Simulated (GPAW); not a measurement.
Two runs on WS2 (2H monolayer).

The cell holds 3 atoms: 1 W and 2 S. Cell: a = 3.122 Å, b = 3.122 Å, c = 14.500 Å, α = 90.0°, β = 90.0°, γ = 120.0°. Vacuum lies along c.

```xyz
3
Lattice="3.1224 0.0000 0.0000 -1.5612 2.7041 0.0000 0.0000 0.0000 14.5000" Properties=species:S:1:pos:R:3
W     0.0000    1.8027    7.2500
S     1.5612    0.9014    8.8094
S     1.5612    0.9014    5.6906
```

The structure was relaxed with LDA. The runs that relaxed it are not among those shown. Spin-orbit coupling is left out unless a run names it.

The first (GPAW, one-shot HSE06 on LDA, PAW, 9×9×1 mesh, static) moved the gap on the mesh from 2.00 eV to 2.59 eV.

What gap does the second give (GPAW, G0W0 on LDA, extrapolated in the cutoff, PAW, 9×9×1 mesh, screening to 80 eV, full frequency, Hilbert transform)?

3.04 eV, that is +0.46 eV from the first. The hybrid holds a fixed share of exchange, while G0W0 computes the screening of this system.

These stock PAW sets were not made for GW; the filled d or f shell of W lies in the frozen core, which bears on start and correction.

In the G0W0, extrapolated in the cutoff run levels were corrected at 2 k points alone, so a gap called «on the mesh» is the least over those, and an edge elsewhere would be missed.

Wall times in the study that this comes from, which may hold more runs than are used here (GPAW, WS2, 3 atoms, cutoff 450 eV), all on 4 MPI ranks of Arm Neoverse V1, shared host:

| run | level | k-mesh | bands | screening cutoff | frequencies | wall time |
| --- | --- | --- | --- | --- | --- | --- |
| SCF | LDA | 12×12×1 | – | – | – | 8.2 s |
| states at fixed density | LDA | 9×9×1 | 208 | – | – | 74 s |
| hybrid levels | HSE06 on LDA | 9×9×1 | – | – | – | 4.9 s |
| G0W0 | LDA | 9×9×1 | – | 80 eV | full frequency | 6.5 min |

Each time is that of one step. Some steps read the files of earlier runs, which need not all be listed here.

[Paths, hosts, dates, memory and timing lines, banners, echoed tables and standing remarks are left out of the program output.]

[Logs are printed without paths, hosts, clocks, repeated set-up lines and the standing remarks that a program may print on its own settings, such as how far it seeks lower states.]

[Runs of the session that timed out or met a known fault of the program may be left out.]

[Hosts, paths, dates, database ids (printed as entryN), source tags and the programs' standing remarks are cut or masked in the printed files.]
